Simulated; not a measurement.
Li wire along [100], 5 atoms a period: electronic bands.

Method: DFT PBE, plane waves, PAW; channels and complex bands of a perfect wire. Run with cutoff 420 eV, 1×1×25 k-mesh, smearing width 0.05 eV. The program's warnings: xc potential rough in thin density.

Electronic bands along the path, in eV, zero at the Fermi level:

```
  point  band 6  band 7  band 8  band 9  band 10  band 11  band 12
      Γ   -2.72   -1.23   -1.23   -0.01     0.20     0.61     1.20
halfway   -2.09   -0.55   -0.55    0.67     1.07     1.25     2.07
      Z   -0.30   -0.16    0.79    0.79     2.41     2.64     2.64
```

The electronic bands as a text plot (rows in eV):

```
    3.0 |                                        *********    ***
    2.8 |                                    ****        *****
    2.5 |                                 *******  *******    ***
    2.3 |                              ***       ** ** **********
    2.1 |                         *****          ******
    1.8 |                     ****           ******
    1.6 |               ******           ******
    1.3 |***************           *******
    1.1 |                     *********
    0.8 |           ***************   ***************       *****
    0.6 |***********    ******  ******               *******
    0.3 |   ********************                   ****  ***
    0.1 |***************                       ****         ***
   -0.2 |                                 *****                **
   -0.4 |                             ****                   ****
   -0.6 |                       ******                     **
   -0.9 |               ********                       ****
   -1.1 |***************                            ***
   -1.4 |                                       ****
   -1.6 |                                   ****
   -1.9 |                              *****
   -2.1 |                        ******
   -2.4 |                 *******
   -2.6 |*****************
         Γ                                                      Z
```

Describe the result.

Of the bands kept, 3 cross the Fermi level on this path. The cell holds 15 valence electrons, an odd number, so without spin polarisation at least one band is left partly filled and the system must be a metal.

The run (SCF, transmission, bands and DOS, PBE, Li, 5 atoms, k-mesh 1×1×25, cutoff 420 eV) took 16 s on 8 threads of Intel Xeon 6975P-C (Granite Rapids), shared host.

[Logs are printed without paths, hosts, clocks, repeated set-up lines and the standing remarks that a program may print on its own settings, such as how far it seeks lower states.]

[Hosts, paths, dates, database ids (printed as entryN), source tags and the programs' standing remarks are cut or masked in the printed files.]
